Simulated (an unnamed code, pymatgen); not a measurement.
# Powder pattern of Ta2PbN

Space group P6_3/mmc (no. 194), a = 3.3820 Å, c = 13.2223 Å.

```csv
site,atom,x,y,z
2d,Pb,1/3,2/3,3/4
4f,Ta,2/3,1/3,0.5742
2a,N,0,0,1/2
```

The structure is made up (other elements in a known structure type) and was relaxed with DFT (r2SCAN) in that symmetry; it need not be stable.

Q: Which lines appear with neutrons of λ = 1.5402 Å between 0° and 80°, and how strong are they (lines of intensity 0.5 or more; isotropic B of 0.37 Å² (Pb), 0.31 Å² (Ta) and 0.54 Å² (N))?

| 2θ (°) | d (Å) | I | hkl |
| --- | --- | --- | --- |
| 13.379 | 6.6112 | 20.2 | 002 |
| 26.944 | 3.3056 | 16.5 | 004 |
| 30.489 | 2.9289 | 1.0 | 100 |
| 31.246 | 2.8595 | 2.6 | 101 |
| 33.426 | 2.6778 | 29.4 | 102 |
| 36.806 | 2.4394 | 100.0 | 103 |
| 40.908 | 2.2037 | 6.0 | 006 |
| 41.133 | 2.1922 | 8.8 | 104 |
| 51.867 | 1.7609 | 56.2 | 106 |
| 54.183 | 1.6910 | 65.7 | 110 |
| 55.542 | 1.6528 | 1.0 | 008 |
| 56.079 | 1.6382 | 7.7 | 112 |
| 58.042 | 1.5874 | 4.9 | 107 |
| 61.534 | 1.5054 | 21.3 | 114 |
| 63.887 | 1.4555 | 0.7 | 201 |
| 64.689 | 1.4394 | 9.7 | 108 |
| 65.179 | 1.4298 | 8.6 | 202 |
| 67.303 | 1.3897 | 34.9 | 203 |
| 70.065 | 1.3415 | 14.7 | 116 |
| 70.222 | 1.3389 | 3.4 | 204 |
| 71.808 | 1.3132 | 27.4 | 109 |
| 78.306 | 1.2197 | 29.0 | 206 |
| 79.438 | 1.2051 | 13.7 | 1 0 10 |

The strongest lines are 103 at 36.81°, 110 at 54.18° and 106 at 51.87°. Calculated with pymatgen: kinematic powder neutron diffraction, constant wavelength, bound coherent scattering lengths of natural elements, Lorentz factor 1/(sin² θ cos θ), nuclear scattering alone.

Intensity goes as |F|² × multiplicity × Lorentz factor, with F = Σ b exp(−B s²) × Σ exp 2πi(hx + ky + lz) over the elements, s = sin θ/λ (b in fm):

| hkl | s (Å⁻¹) | Pb: b·T × phase sum | Ta: b·T × phase sum | N: b·T × phase sum | abs F | m | L | I |
| --- | --- | --- | --- | --- | --- | --- | --- | --- |
| 103 | 0.205 | 9.26 × (-1.73) | 6.82 × (-3.41) | 9.15 × (0.00) | 39.3 | 12 | 10.6 | 100.0 |
| 110 | 0.296 | 9.11 × (2.00) | 6.73 × (4.00) | 8.93 × (2.00) | 63.0 | 6 | 5.4 | 65.7 |
| 100 | 0.171 | 9.30 × (-1.00) | 6.85 × (-2.00) | 9.21 × (2.00) | 4.6 | 6 | 15.0 | 1.0 |

For 103, |F| is 61 % of what all atoms in phase would give; for 100 it is 7 %.

Run times and hardware (Ta2PbN), all on 4 threads of Arm Neoverse V1, shared host:

| program | run | level | atoms | k-mesh | cutoff | wall time |
| --- | --- | --- | --- | --- | --- | --- |
| pymatgen | neutron powder pattern | – | – | – | – | 1.5 s |
| unnamed code | cell relaxation | r2SCAN | 8 | 9×9×2 | 500 eV | 42 s |

[Logs are printed without paths, hosts, clocks, repeated set-up lines and the standing remarks that a program may print on its own settings, such as how far it seeks lower states.]

[A formula made up here can match a known compound.]
